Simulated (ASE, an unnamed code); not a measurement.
## 2H-MoTe2/1T-ZrS2 heterobilayer (75 atoms): a reference run and its variants

The cell holds 75 atoms: 13 Mo, 26 Te, 12 Zr and 24 S. Its edges and angles: a = 12.685 Å, b = 12.685 Å, c = 23.810 Å, α = 90.0°, β = 90.0°, γ = 120.0°. It derives from Te2Mo and ZrS2. 13 cells of 2H-MoTe2 (a = 3.52 Å, strained -0.05 %) and 12 cells of 1T-ZrS2 (a = 3.66 Å, +0.05 %) on one hexagonal cell, twist 16.10 deg; facing planes 3.29 Å apart; 14 Å of vacuum; displaced by a Gaussian of 0.01 Å. Regions: layer 1, 39 atoms (13 Mo and 26 Te); layer 2, 36 atoms (12 Zr and 24 S). Vacuum lies along c.

Geometry: as built.

Reference run: Kohn-Sham DFT, PBE+D3(BJ), PAW (set soft_2, large core), plane waves (unnamed code), cutoff 420 eV, Γ point, fermi-dirac smearing of 0.05 eV.

- r.m.s. force component: 0.1519 eV/Å
- spacing of highest filled and lowest empty level: 0.3374 eV
- SCF cycles: 16
- time: 7.7 min on 4 threads of Arm Neoverse N1, shared host

Variants, in no order:
A. support functions medium
B. isolated slab (cell lengthened by the program)
C. cutoff 350 eV
D. rPW86 exchange with PBE correlation+rVV10
E. functional RPBE+D3(BJ)

**Question.** Rank the variants by how far their forces lie from the reference's, least first.

C, A, B, D, E.

| variant | Δ force, r.m.s. (meV/Å) | share of r.m.s. force (%) |
| --- | --- | --- |
| C. cutoff 350 eV | 0.743 | 0.489 |
| A. support functions medium | 1.46 | 0.960 |
| B. isolated slab (cell lengthened by the program) | 4.61 | 3.04 |
| D. rPW86 exchange with PBE correlation+rVV10 | 212 | 139 |
| E. functional RPBE+D3(BJ) | 426 | 280 |

The slab bears a dipole and has periodic images along its normal, so a spurious field crosses the vacuum.

[Hosts, paths, dates, database ids (printed as entryN), source tags and the programs' standing remarks are cut or masked in the printed files.]
